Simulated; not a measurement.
# 1T-SnS2 bilayer (AB) in a perpendicular field, part 3 of 3

What dipole does a perpendicular field induce in the 1T-SnS2 bilayer (AB), and does the gap follow? A positive field points along +c.

Plane-wave DFT, PBE-D3(BJ), built-in PAW.

So far, gap along the path (eV): step 3 (single point, field 0, start network) 1.34; step 7 (field -0.1 V/Å) 1.31; step 8 (field 0.2 V/Å) 1.24; step 9 (field -0.2 V/Å) 1.24; step 10 (field 0.3 V/Å) 1.16.

## 11. Atoms held, field -0.3 V/Å

input.yaml reads:

```yaml
crystal:
  lattice:
    - [3.665914674, 0.0, 0.0]
    - [-1.832957337, 3.1747752358, 0.0]
    - [0.0, 0.0, 26.904419492]
  atoms:
    - { symbol: S, position: [0.6666666667, 0.3333333333, 0.3345175317] }
    - { symbol: Sn, position: [0.0, 0.0, 0.3896088772] }
    - { symbol: S, position: [0.3333333333, 0.6666666667, 0.4445989154] }
    - { symbol: S, position: [0.0, 0.0, 0.5554010846] }
    - { symbol: Sn, position: [0.3333333333, 0.6666666667, 0.6103911228] }
    - { symbol: S, position: [0.6666666667, 0.3333333333, 0.6654824683] }
kpoints:
  mp_grid: { grid: [18, 18, 1] }
  band_path:
    path: [[0, 0, 0], [0.5, 0, 0], [0.33333333, 0.33333333, 0], [0, 0, 0]]
    npoints: 16
hamiltonian:
  xc: pbe
  dispersion: d3bj
scf:
  occupations: { method: fermi_dirac, width: 0.02585 }
  convergence: { dr2_threshold: 1.0e-10 }
efield:
  axis: 3
  dipole_correction: true
  ramp_position: 0.9509
  ramp_width: 0.0983
  amplitude: -0.3
output:
  write_potential: true
  write_density: true
  volumetric_format: npy
```

Started as:

```console
$ dft run input.yaml --threads 4 --pin off --max-ram 8192MiB --backend cpu --events-out ev --progress --plain --runs-dir out
```

Numbers of over 12 decimals in the logs are rounded to 6 here.

What it wrote:

```text
[...]
Crystal: 6 atoms, lattice volume = 313.126 Å³
Basis set: ecut = 420 eV, 6089 PW (Γ)
Bands: 32, of which v1, the nominal top of the filled ones, is band 26 counted from 1 (25 counted from 0)
Symmetry: 6 space group operations
k-points: 37 of 324 (time reversal used)
[...]
k-point 0: bands = [... 22 lower, -1.3400, -1.3400, -1.0159, -1.0159, 1.1062, 1.8136, 2.5916, 2.9346, ... 2 higher]
  k-point 1: bands = [... 22 lower, -1.3839, -1.3134, -1.1419, -0.9744, 1.2834, 1.9089, 2.7879, 3.1328, ... 2 higher]
  k-point 2: bands = [... 22 lower, -1.5351, -1.3034, -1.2741, -0.9292, 1.5997, 2.0549, 3.1846, 3.5434, ... 2 higher]
  k-point 36: bands = [... 22 lower, -1.9600, -1.9253, -1.6307, -1.5203, 1.4467, 1.7764, 4.5626, 4.8444, ... 2 higher]
[key lines of the parts left out:]
SCF converged after 13 iterations
Free energy (F): -15660.568506 eV
Fermi energy:    -0.328667 eV
Dipole field:    D = -0.107288 V/Å  (p = -0.185656 e·Å, saw-weighted, corrected)
```

Run time: 10 s. Hardware: 4 threads of AMD EPYC 9R14 (Zen 4), shared host; peak memory 0.84 GiB; 41 s of CPU time.

The dipole is -0.186 e·Å, and the gap 1.156 eV.

## 12. Single point, field 0.4 V/Å

Changes to input.yaml since step 11:

```diff
@@ -26,5 +26,5 @@
   dipole_correction: true
-  ramp_position: 0.9509
-  ramp_width: 0.0983
-  amplitude: -0.3
+  ramp_position: 0.9164
+  ramp_width: 0.1673
+  amplitude: 0.4
 output:
```

What it wrote:

```text
[...]
Crystal: 6 atoms, lattice volume = 313.126 Å³
Basis set: ecut = 420 eV, 6089 PW (Γ)
Bands: 32, of which v1, the nominal top of the filled ones, is band 26 counted from 1 (25 counted from 0)
Symmetry: 6 space group operations
k-points: 37 of 324 (time reversal used)
[...]
k-point 0: bands = [... 22 lower, -1.3365, -1.3365, -0.9623, -0.9623, 1.0727, 1.8396, 2.5362, 2.9851, ... 2 higher]
  k-point 1: bands = [... 22 lower, -1.3722, -1.3627, -1.0906, -0.9217, 1.2460, 1.9388, 2.7321, 3.1833, ... 2 higher]
  k-point 2: bands = [... 22 lower, -1.4831, -1.3297, -1.2866, -0.8773, 1.5519, 2.0955, 3.1283, 3.5923, ... 2 higher]
  k-point 36: bands = [... 22 lower, -2.0169, -1.9767, -1.5848, -1.4689, 1.3892, 1.8277, 4.5391, 4.7822, ... 2 higher]
[key lines of the parts left out:]
SCF converged after 13 iterations
Free energy (F): -15660.590170 eV
Fermi energy:    -0.324031 eV
Dipole field:    D = 0.143116 V/Å  (p = 0.247654 e·Å, saw-weighted, corrected)
```

The job ended after 11 s (4 threads; peak memory 0.84 GiB).

The dipole is 0.248 e·Å, and the gap 1.063 eV.

## 13. Single point, field -0.4 V/Å

Changes to input.yaml since step 12:

```diff
@@ -28,3 +28,3 @@
   ramp_width: 0.1673
-  amplitude: 0.4
+  amplitude: -0.4
 output:
```

What it wrote:

```text
[...]
Crystal: 6 atoms, lattice volume = 313.126 Å³
Basis set: ecut = 420 eV, 6089 PW (Γ)
Bands: 32, of which v1, the nominal top of the filled ones, is band 26 counted from 1 (25 counted from 0)
Symmetry: 6 space group operations
k-points: 37 of 324 (time reversal used)
[...]
k-point 0: bands = [... 22 lower, -1.3358, -1.3358, -0.9616, -0.9616, 1.0734, 1.8403, 2.5369, 2.9858, ... 2 higher]
  k-point 1: bands = [... 22 lower, -1.3715, -1.3620, -1.0899, -0.9210, 1.2467, 1.9395, 2.7328, 3.1839, ... 2 higher]
  k-point 2: bands = [... 22 lower, -1.4824, -1.3290, -1.2859, -0.8767, 1.5526, 2.0962, 3.1290, 3.5930, ... 2 higher]
  k-point 36: bands = [... 22 lower, -2.0162, -1.9760, -1.5842, -1.4682, 1.3899, 1.8284, 4.5398, 4.7829, ... 2 higher]
[key lines of the parts left out:]
SCF converged after 13 iterations
Free energy (F): -15660.590170 eV
Fermi energy:    -0.323337 eV
Dipole field:    D = -0.143115 V/Å  (p = -0.247652 e·Å, saw-weighted, corrected)
```

It took 11 s on 4 threads; peak memory 0.84 GiB.

The dipole is -0.248 e·Å, and the gap 1.063 eV.

## 14. Response, atoms held

This step: plane-wave DFT, PBE-D3(BJ), built-in PAW; response to a field along the normal, atoms held.

The dipoles give the slope, and the difference of two potentials shows where the field is screened.

This step gave:

```yaml
equivalent_conductor_thickness_p_eps_0ae: 9.616 Å
distance_between_the_outer_atoms: 8.904 Å
```

The dipole of the cell by applied field:

```csv
applied field (V/Å),dipole of the cell (e·Å)
-0.400,-0.248
-0.300,-0.186
-0.200,-0.124
-0.100,-0.0618
-0.050,-0.0309
0.000,-1.3e-6
0.050,0.0309
0.100,0.0618
0.200,0.124
0.300,0.186
0.400,0.248
```

Local field over the applied field, running mean. From the potentials at -0.05 and 0.05 V/Å; running mean over 2.8 Å. Table of local field over applied field by z:

z (Å), local field over applied field and a bar:
```
        5      0.997 ##############################
        6      0.970 #############################
        7      0.819 ########################
        8      0.512 ##############
        9      0.216 #####
       10      0.076 
       11      0.076 
       12      0.184 ####
       13      0.312 ########
       14      0.304 ########
       15      0.171 ###
       16      0.070 
       17      0.083 
       18      0.239 #####
       19      0.544 ###############
       20      0.842 #########################
       21      0.975 #############################
       22      0.997 ##############################
```

Electrons, planar mean, per unit field. Table of induced electron density by z:

| z (Å) | induced electron density (e/Å³ per V/Å) |
| --- | --- |
| 4.5 | 2.8e-6 |
| 5.0 | 9.9e-6 |
| 5.5 | 3.4e-5 |
| 6.0 | 1.1e-4 |
| 6.5 | 3.3e-4 |
| 7.0 | 9.0e-4 |
| 7.5 | 0.00214 |
| 8.0 | 0.00349 |
| 8.5 | 0.00242 |
| 9.0 | 0.00112 |
| 9.5 | 2.0e-4 |
| 10.0 | -9.6e-4 |
| 10.5 | 2.7e-5 |
| 11.0 | 9.8e-4 |
| 11.5 | -3.0e-4 |
| 12.0 | -0.00110 |
| 12.5 | -0.00206 |
| 13.0 | -0.00204 |
| 13.5 | 2.4e-4 |
| 14.0 | 0.00227 |
| 14.5 | 0.00181 |
| 15.0 | 0.00105 |
| 15.5 | -8.1e-5 |
| 16.0 | -9.0e-4 |
| 16.5 | 1.7e-4 |
| 17.0 | 9.7e-4 |
| 17.5 | -5.7e-4 |
| 18.0 | -0.00119 |
| 18.5 | -0.00284 |
| 19.0 | -0.00336 |
| 19.5 | -0.00185 |
| 20.0 | -7.5e-4 |
| 20.5 | -2.7e-4 |
| 21.0 | -8.8e-5 |
| 21.5 | -2.7e-5 |
| 22.0 | -7.8e-6 |
| 22.5 | -2.2e-6 |

The smaller of the gaps on the path and on the k-mesh, counted as 0 under 0.03 eV. The gap by applied field:

```csv
applied field (V/Å),gap (eV)
-0.400,1.06
-0.300,1.16
-0.200,1.24
-0.100,1.31
-0.050,1.33
0.000,1.34
0.050,1.33
0.100,1.31
0.200,1.24
0.300,1.16
0.400,1.06
```

By hand: between -0.05 and 0.05 V/Å the dipole changes by 0.06185 e·Å, a slope of 0.6185 e·Å²/V. A perfect conductor of thickness t has p = ε₀AEt, so t = 180.95 × 0.6185 / 11.638 = 9.62 Å (e/ε₀ = 180.95 V·Å, A in Å²).

The induced dipole is that of a conductor 9.62 Å thick.

## 15. Results

| Item | Value |
| --- | --- |
| gap without field | 1.34 eV |
| ionisation energy, upper face | 6.74 eV |
| electron affinity, upper face | 5.40 eV |
| equivalent conductor thickness, atoms held | 9.62 Å |

The induced dipole equals that of a perfect conductor 9.62 Å thick, while the outer atoms lie 8.90 Å apart; an out-of-plane ε follows only once a thickness t is chosen, by 1 − 1/ε = 9.62 Å / t. The gap goes from 1.34 eV to 1.06 eV at -0.4 V/Å. With the field reversed the gap is 1.06 eV at 0.4 V/Å. Semilocal functionals give gaps that are too small, and excitons are not included. Spin-orbit coupling is left out, which matters for the bands of elements this heavy.

[Logs are printed without paths, hosts, clocks, repeated set-up lines and the standing remarks that a program may print on its own settings, such as how far it seeks lower states.]

[Hosts, paths, dates, database ids (printed as entryN), source tags and the programs' standing remarks are cut or masked in the printed files.]

[Maps of the electrostatic potential energy from the program leave out the sawtooth potential of an applied field or a dipole correction, so their vacuum need not be flat; planar profiles and work functions include it.]
